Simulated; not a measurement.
# Screened interactions in CrBr2 (1T sheet), part 2 of 3

How strongly is the local Coulomb interaction screened in CrBr2 (1T sheet)?

Non-magnetic LDA, then constrained RPA, plane waves, PAW.

So far. Step 3 (Constrained RPA: Cr t2g, bands v2 to c1, 6×6×1 mesh …): On the Cr t2g shell, screening brings the on-site interaction from 16.1 eV down to U = 3.05 eV.

### Step 4. Constrained RPA: Cr d, bands v2 to c3, 6×6×1 mesh, medium accuracy

Level of this step: constrained RPA on LDA, plane waves, PAW.

Contents of input.yaml:

```yaml
crystal:
  lattice:
    - [0.0, 2.372879, 2.372879]
    - [2.372879, -2.372879, 0.0]
    - [17.33064614, 17.33064614, -17.33064614]
  atoms:
    - { symbol: Cr, position: [0.0, 0.0, 0.3182933598] }
    - { symbol: Br, position: [0.3333333333, 0.6666666667, 0.3683270118] }
    - { symbol: Br, position: [0.6666666667, 0.3333333333, 0.2682597077] }
  periodic: [true, true, false]
kpoints:
  mp_grid: { grid: [12, 12, 1] }
hamiltonian:
  xc: lda
scf:
  occupations: { method: gaussian, width: 0.08 }
  n_extra_bands: 19
  max_iter: 150
  lower_state_search: "off"
output:
  crpa:
    kmesh: [6, 6, 1]
    target_bands: [v2, c3]
    projections: [{ species: Cr, l: d, shell: 3 }]
  local_orbitals:
    kmesh: [12, 12, 1]
    orbitals: [{ species: Cr, l: d, shell: 3 }]
    window: { bands: [v2, c3] }
    seedname: lo
```

The run is started by

```console
$ dft run input.yaml --threads 4 --pin off --max-ram 14745MiB --backend cpu --events-out ev --progress --plain --runs-dir out
```

Numbers of over 12 decimals in the logs are rounded to 6 here.

The log of the run:

```text
[...]
Crystal: 3 atoms, lattice volume = 292.743 Å³
Basis set: ecut = 420 eV, 5801 PW (Γ)
Bands: 33, of which v1, the nominal top of the filled ones, is band 14 counted from 1 (13 counted from 0)
Symmetry: 12 space group operations
[...]
k-points: 19 of 144
[...]
SCF iter   1: F=—  HF=-8711.149752 eV  |F-HF|=—  |Δ(HF+E_count)|=         —  Δρ=3.23e-3  dr2=2.51e-2  ethr=1.77e-3  ⟨swp⟩=11.9  Hψ=5279  notcnv=0  defer=139
[...]
SCF iter   7: F=-8711.147056 eV  HF=-8711.147056 eV  |F-HF|=3.33e-8  |Δ(HF+E_count)|=   5.30e-7  Δρ=3.92e-6  dr2=4.75e-8  ethr=3.57e-10  ⟨swp⟩=19.3  Hψ=5419  notcnv=0
SCF 1 converged in 7 iterations: F = -8711.147056 eV  dr2 = 4.75e-8
[...]
cRPA screening: q 1/36
cRPA screening: q 2/36
cRPA screening: q 8/36 (q-point 3)
cRPA screening: q 14/36 (q-point 4)
cRPA screening: q 17/36 (q-point 8)
cRPA screening: q 23/36 (q-point 9)
cRPA screening: q 35/36 (q-point 15)
SCF converged after 7 iterations
Free energy (F): -8711.147056 eV
[...]
Internal energy: -8711.129194 eV  (E = F + TS)
E sigma→0 (E₀):  -8711.138125 eV
Entropy (-TS):   -0.017862 eV (-5.954 meV/atom)
Fermi energy:    -4.127237 eV
[...]
--- Band table (eV; the first three rows and the last of 19) ---
  k-point 0: bands = [... 10 lower, -6.5490, -6.5490, -4.9232, -4.9232, -4.8930, -2.8621, -2.8621, -1.1886, ... 15 higher]
  k-point 1: bands = [... 10 lower, -7.1514, -6.7551, -4.9494, -4.7507, -4.7064, -3.1278, -2.9093, -0.9465, ... 15 higher]
  k-point 2: bands = [... 10 lower, -8.0177, -7.1654, -5.0733, -4.4465, -4.4295, -3.4629, -2.9878, -0.4262, ... 15 higher]
  k-point 18: bands = [... 10 lower, -9.0482, -9.0482, -4.3314, -4.1810, -4.1810, -3.0726, -3.0726, 1.0167, ... 15 higher]
  the weakly bound empty levels are not read free of the cell's end (no_gap_told)
[...]
χ-basis size per q: N_G = 1035..1083
[...]
Site 0, 3D, 5 of 5 d orbitals (Wannier functions 1, 2, 3, 4, 5; wannier90's mr 1, 2, 3, 4, 5):
      screened: U = 4.2937 eV, U' = 3.4764 eV, J = 0.3977 eV
      screened d-shell averages: U_bar = F0 = 3.6398 eV, J_bar = 0.5612 eV
      screened, to within: U = 6.1e-3 eV, U' = 6.1e-3 eV, J = 5.7e-4 eV
      screened d-shell averages, to within: U_bar = 5.2e-3 eV, J_bar = 8.0e-4 eV
      bare: V = 15.9380 eV, V' = 14.8377 eV, J = 0.5113 eV
      bare d-shell averages: V_bar = F0 = 15.0577 eV, J_bar = 0.7314 eV
[...]
```

Wall time 2.9 min (4 threads of Arm Neoverse V1, shared host); peak memory 1.8 GiB.

This step gave:

```
U                                                 : 4.294 eV
U prime (inter-orbital)                           : 3.476 eV
J                                                 : 0.3977 eV
bare V                                            : 15.94 eV
bare J                                            : 0.5113 eV
stated bound on U                                 : 0.006048 eV
U over bare V                                     : 0.2694
electrons in the window                           : 4.000
head of the constrained inverse dielectric matrix : 0.6758
least eigenvalue of the projection's overlap      : 0.5815
target functions                                  : 5
bands in the sums                                 : 34
r.m.s. miss of the model bands                    : 0.001022 eV
width of the target bands                         : 3.165 eV
weight of the projected orbitals in the window    : 0.7987
```

On the Cr d shell, screening brings the on-site interaction from 15.9 eV down to U = 4.29 eV.

Kanamori averages over each shell's functions. Crpa shells, by row:

| site | element | shell | orbitals | U (eV) | U' (eV) | J (eV) | bare V (eV) | bare V' (eV) | bare J (eV) | bound on U (eV) |
| --- | --- | --- | --- | --- | --- | --- | --- | --- | --- | --- |
| 1 | Cr | 3D | 5 | 4.294 | 3.476 | 0.3977 | 15.94 | 14.84 | 0.5113 | 0.006048 |

Density-density elements U_iijj, eV. U matrix, by row:

| orbital | Cr1 dz2 | Cr1 dxz | Cr1 dyz | Cr1 dx2-y2 | Cr1 dxy |
| --- | --- | --- | --- | --- | --- |
| Cr1 dz2 | 3.987 | 3.578 | 3.578 | 3.129 | 3.282 |
| Cr1 dxz | 3.578 | 4.498 | 3.586 | 3.381 | 3.586 |
| Cr1 dyz | 3.578 | 3.586 | 4.498 | 3.381 | 3.586 |
| Cr1 dx2-y2 | 3.129 | 3.381 | 3.381 | 3.987 | 3.677 |
| Cr1 dxy | 3.282 | 3.586 | 3.586 | 3.677 | 4.498 |

Exchange elements U_ijji, eV. J matrix, by row:

| orbital | Cr1 dz2 | Cr1 dxz | Cr1 dyz | Cr1 dx2-y2 | Cr1 dxy |
| --- | --- | --- | --- | --- | --- |
| Cr1 dz2 | - | 0.314 | 0.314 | 0.429 | 0.46 |
| Cr1 dxz | 0.314 | - | 0.457 | 0.411 | 0.457 |
| Cr1 dyz | 0.314 | 0.457 | - | 0.411 | 0.457 |
| Cr1 dx2-y2 | 0.429 | 0.411 | 0.411 | - | 0.265 |
| Cr1 dxy | 0.46 | 0.457 | 0.457 | 0.265 | - |

Projected local orbitals of the target window. The electronic bands at the labelled points (eV, zero at the Fermi level; # counts the bands kept):

| point | #1 | #2 | #3 | #4 | #5 |
| --- | --- | --- | --- | --- | --- |
| Γ | -0.80 | -0.80 | -0.77 | 1.27 | 1.27 |
| halfway | -1.14 | -0.10 | -0.08 | 0.72 | 1.13 |
| M | -1.53 | 0.09 | 0.33 | 1.29 | 1.64 |
| halfway | -0.87 | 0.08 | 0.20 | 0.89 | 1.51 |
| K | -0.20 | -0.05 | -0.05 | 1.05 | 1.05 |
| halfway | -0.72 | -0.46 | 0.16 | 0.67 | 1.08 |
| Γ | -0.80 | -0.80 | -0.77 | 1.27 | 1.27 |

The same for Kohn-Sham, solved directly:

| point | #1 | #2 | #3 | #4 | #5 |
| --- | --- | --- | --- | --- | --- |
| Γ | -0.80 | -0.80 | -0.77 | 1.27 | 1.27 |
| M | -1.53 | 0.09 | 0.33 | 1.29 | 1.64 |
| K | -0.20 | -0.05 | -0.05 | 1.05 | 1.05 |
| Γ | -0.80 | -0.80 | -0.77 | 1.27 | 1.27 |

The first set of electronic bands as a text plot (rows in eV):

```
    1.6 |                 *********
    1.4 |               **         **        *****
    1.3 |***            *******      ***   **     **            *
    1.2 | **************       *        *                  *****
    1.0 |                       **       **         **   **
    0.9 |   **      **            **  ***  **         ***  **
    0.8 |         **                **                *****
    0.6 |     ****                           *********
    0.5 |
    0.4 |                   ***
    0.3 |               ****   *****         *******
    0.1 |             ****************     **       **
    0.0 |           ****              *****           ***
   -0.1 |         **                     ****            **
   -0.3 |       **                      *  *******
   -0.4 |     **                      **     **   ****     **
   -0.5 |   **                       *         ***    *****
   -0.7 | **                        *             ****     *****
   -0.8 |*****                                        ***********
   -0.9 |     **                   *
   -1.1 |       **                *
   -1.2 |         **            **
   -1.3 |           ****       *
   -1.5 |               *******
         Γ                   M           K                      Γ
```

Onsite levels, by row:

| orbital | level less Fermi level (eV) |
| --- | --- |
| Cr1 dz2 | 1.03 |
| Cr1 dxz | -0.3022 |
| Cr1 dyz | -0.3022 |
| Cr1 dx2-y2 | 1.03 |
| Cr1 dxy | -0.3022 |

Largest distinct elements between sites. Hoppings, by row:

| from | to | cell | distance (Å) | t (eV) |
| --- | --- | --- | --- | --- |
| Cr1 dxy | Cr1 dxy | 0 -1 0 | 3.356 | -0.3357 |
| Cr1 dx2-y2 | Cr1 dx2-y2 | 0 -2 0 | 6.712 | 0.1182 |
| Cr1 dz2 | Cr1 dxy | 0 1 0 | 3.356 | 0.1153 |
| Cr1 dx2-y2 | Cr1 dx2-y2 | 0 1 0 | 3.356 | -0.1056 |
| Cr1 dyz | Cr1 dx2-y2 | -1 0 0 | 3.356 | -0.0998 |
| Cr1 dyz | Cr1 dyz | 0 -1 0 | 3.356 | 0.0871 |
| Cr1 dz2 | Cr1 dz2 | 2 2 0 | 6.712 | 0.0783 |
| Cr1 dz2 | Cr1 dz2 | -1 0 0 | 3.356 | -0.0702 |
| Cr1 dxy | Cr1 dz2 | -2 -1 0 | 5.812 | 0.0693 |
| Cr1 dz2 | Cr1 dx2-y2 | -2 0 0 | 6.712 | 0.0691 |
| Cr1 dz2 | Cr1 dx2-y2 | -1 0 0 | 3.356 | -0.0613 |
| Cr1 dxz | Cr1 dx2-y2 | 1 -1 0 | 5.812 | 0.0601 |

### Step 5. Constrained RPA: Cr t2g + anion p, bands v8 to c1, 6×6×1 mesh, medium accuracy

input.yaml, the sections that differ from step 4:

```yaml
output:
  crpa:
    kmesh: [6, 6, 1]
    target_bands: [v8, c1]
    projections:
      - { species: Cr, l: d, shell: 3, orbitals: [dxz, dyz, dxy] }
      - { species: Br, l: p, shell: 4 }
  local_orbitals:
    kmesh: [12, 12, 1]
    orbitals:
      - { species: Cr, l: d, shell: 3, orbitals: [dxz, dyz, dxy] }
      - { species: Br, l: p, shell: 4 }
    window: { bands: [v8, c1] }
    seedname: lo
# crystal, kpoints, hamiltonian, scf: as in step 4
```

The log of the run:

```text
[...]
Crystal: 3 atoms, lattice volume = 292.743 Å³
Basis set: ecut = 420 eV, 5801 PW (Γ)
Bands: 33, of which v1, the nominal top of the filled ones, is band 14 counted from 1 (13 counted from 0)
Symmetry: 12 space group operations
[...]
k-points: 19 of 144
[...]
SCF iter   1: F=—  HF=-8711.149752 eV  |F-HF|=—  |Δ(HF+E_count)|=         —  Δρ=3.23e-3  dr2=2.51e-2  ethr=1.77e-3  ⟨swp⟩=11.9  Hψ=5279  notcnv=0  defer=139
[...]
SCF iter   7: F=-8711.147056 eV  HF=-8711.147056 eV  |F-HF|=3.33e-8  |Δ(HF+E_count)|=   5.30e-7  Δρ=3.92e-6  dr2=4.75e-8  ethr=3.57e-10  ⟨swp⟩=19.3  Hψ=5419  notcnv=0
SCF 1 converged in 7 iterations: F = -8711.147056 eV  dr2 = 4.75e-8
[...]
cRPA screening: q 1/36
cRPA screening: q 2/36
cRPA screening: q 6/36 (q-point 3)
cRPA screening: q 10/36 (q-point 4)
cRPA screening: q 12/36 (q-point 8)
cRPA screening: q 14/36 (q-point 9)
cRPA screening: q 18/36 (q-point 10)
cRPA screening: q 22/36 (q-point 11)
cRPA screening: q 26/36 (q-point 12)
cRPA screening: q 28/36 (q-point 15)
cRPA screening: q 30/36 (q-point 16)
cRPA screening: q 34/36 (q-point 17)
cRPA screening: q 36/36 (q-point 22)
SCF converged after 7 iterations
Free energy (F): -8711.147056 eV
[...]
Internal energy: -8711.129194 eV  (E = F + TS)
E sigma→0 (E₀):  -8711.138125 eV
Entropy (-TS):   -0.017862 eV (-5.954 meV/atom)
Fermi energy:    -4.127237 eV
[...]
--- Band table (eV; the first three rows and the last of 19) ---
  k-point 0: bands = [... 10 lower, -6.5490, -6.5490, -4.9232, -4.9232, -4.8930, -2.8621, -2.8621, -1.1886, ... 15 higher]
  k-point 1: bands = [... 10 lower, -7.1514, -6.7551, -4.9494, -4.7507, -4.7064, -3.1278, -2.9093, -0.9465, ... 15 higher]
  k-point 2: bands = [... 10 lower, -8.0177, -7.1654, -5.0733, -4.4465, -4.4295, -3.4629, -2.9878, -0.4262, ... 15 higher]
  k-point 18: bands = [... 10 lower, -9.0482, -9.0482, -4.3314, -4.1810, -4.1810, -3.0726, -3.0726, 1.0167, ... 15 higher]
  the weakly bound empty levels are not read free of the cell's end (no_gap_told)
[...]
χ-basis size per q: N_G = 1035..1083
[...]
Each shell's averages of U are screened by what lies outside the whole window alone: parameters of one model of all the shells.
    Site 0, 3D, 3 of 5 d orbitals (Wannier functions 1, 2, 3; wannier90's mr 2, 3, 5):
      screened: U = 3.4388 eV, U' = 2.5048 eV, J = 0.4420 eV
      screened, to within: U = 3.5e-3 eV, U' = 3.5e-3 eV, J = 5.9e-4 eV
      bare: V = 17.6724 eV, V' = 16.3975 eV, J = 0.6265 eV
    Site 1, 4P, 3 of 3 p orbitals (Wannier functions 4, 5, 6; wannier90's mr 1, 2, 3):
      screened: U = 4.0367 eV, U' = 3.1055 eV, J = 0.3766 eV
      screened, to within: U = 4.7e-3 eV, U' = 4.7e-3 eV, J = 5.2e-4 eV
      bare: V = 11.9019 eV, V' = 10.3338 eV, J = 0.5957 eV
    Site 2, 4P, 3 of 3 p orbitals (Wannier functions 7, 8, 9; wannier90's mr 1, 2, 3):
      screened: U = 4.0367 eV, U' = 3.1055 eV, J = 0.3766 eV
      screened, to within: U = 4.7e-3 eV, U' = 4.7e-3 eV, J = 5.2e-4 eV
      bare: V = 11.9019 eV, V' = 10.3338 eV, J = 0.5957 eV
[...]
```

It took 6.9 min on 4 threads; peak memory 1.9 GiB; 27 min of CPU time.

Numbers from this step:

| Item | Value |
| --- | --- |
| U | 3.439 eV |
| U prime (inter-orbital) | 2.505 eV |
| J | 0.4420 eV |
| bare V | 17.67 eV |
| bare J | 0.6265 eV |
| stated bound on U | 0.003481 eV |
| U over bare V | 0.1946 |
| electrons in the window | 16.00 |
| head of the constrained inverse dielectric matrix | 0.5527 |
| least eigenvalue of the projection's overlap | 0.5501 |
| target functions | 9 |
| bands in the sums | 30 |
| r.m.s. miss of the model bands | 6.37e-4 eV |
| width of the target bands | 8.076 eV |
| weight of the projected orbitals in the window | 0.9666 |

On the Cr t2g shell, screening brings the on-site interaction from 17.7 eV down to U = 3.44 eV.

Kanamori averages over each shell's functions. Crpa shells, by row:

| site | element | shell | orbitals | U (eV) | U' (eV) | J (eV) | bare V (eV) | bare V' (eV) | bare J (eV) | bound on U (eV) |
| --- | --- | --- | --- | --- | --- | --- | --- | --- | --- | --- |
| 1 | Cr | 3D | 3 | 3.439 | 2.505 | 0.442 | 17.67 | 16.4 | 0.6265 | 0.003481 |
| 2 | Br | 4P | 3 | 4.037 | 3.105 | 0.3766 | 11.9 | 10.33 | 0.5957 | 0.004658 |
| 3 | Br | 4P | 3 | 4.037 | 3.105 | 0.3766 | 11.9 | 10.33 | 0.5957 | 0.004658 |

Projected local orbitals of the target window. Electronic bands along the path, in eV, zero at the Fermi level; # counts the bands kept:

| point | #5 | #6 | #7 | #8 | #9 |
| --- | --- | --- | --- | --- | --- |
| Γ | -2.42 | -2.42 | -0.80 | -0.80 | -0.77 |
| halfway | -4.05 | -3.42 | -1.14 | -0.10 | -0.08 |
| M | -4.62 | -3.88 | -1.53 | 0.09 | 0.33 |
| halfway | -4.87 | -4.84 | -0.87 | 0.08 | 0.20 |
| K | -4.92 | -4.92 | -0.20 | -0.05 | -0.05 |
| halfway | -4.31 | -3.92 | -0.72 | -0.46 | 0.16 |
| Γ | -2.42 | -2.42 | -0.80 | -0.80 | -0.77 |

The same for Kohn-Sham, solved directly:

| point | #5 | #6 | #7 | #8 | #9 |
| --- | --- | --- | --- | --- | --- |
| Γ | -2.42 | -2.42 | -0.80 | -0.80 | -0.77 |
| M | -4.62 | -3.88 | -1.53 | 0.09 | 0.33 |
| K | -4.92 | -4.92 | -0.20 | -0.05 | -0.05 |
| Γ | -2.42 | -2.42 | -0.80 | -0.80 | -0.77 |

The first set of electronic bands as a text plot (rows in eV):

```
    0.2 |           ********************   **************
   -0.2 |       ******                  **********       **
   -0.5 |   ****                     ***     *******************
   -0.8 |*******                   **               *************
   -1.2 |       ******          ***
   -1.5 |             **********
   -1.9 |
   -2.2 |
   -2.5 |***                                                 ****
   -2.9 |   ****                                           *****
   -3.2 |   **  **                                       **
   -3.5 |         ****                                ***  **
   -3.9 |   ******    *********                     *********
   -4.2 |*************         *                  ****   ********
   -4.5 |***    **  ***************          **************  ****
   -4.9 |   **            *******************  *****  ***
   -5.2 |     **  **      ************       *****         **
   -5.6 |       **    ****          * *******  *******   **
   -5.9 |         ****               *       **       ***
   -6.2 |           **                ***  **       **
   -6.6 |         ******            *********************
   -6.9 |     ****    **************  ***  *******       ****
   -7.2 |*****          **          **                       ****
   -7.6 |                 **********
         Γ                   M           K                      Γ
```

(Continued in part 3 of 3.)

[Paths, hosts, dates, memory and timing lines, banners, echoed tables and standing remarks are left out of the program output.]

[Logs are printed without paths, hosts, clocks, repeated set-up lines and the standing remarks that a program may print on its own settings, such as how far it seeks lower states.]

[Runs of the session that timed out or met a known fault of the program may be left out.]

[Hosts, paths, dates, database ids (printed as entryN), source tags and the programs' standing remarks are cut or masked in the printed files.]
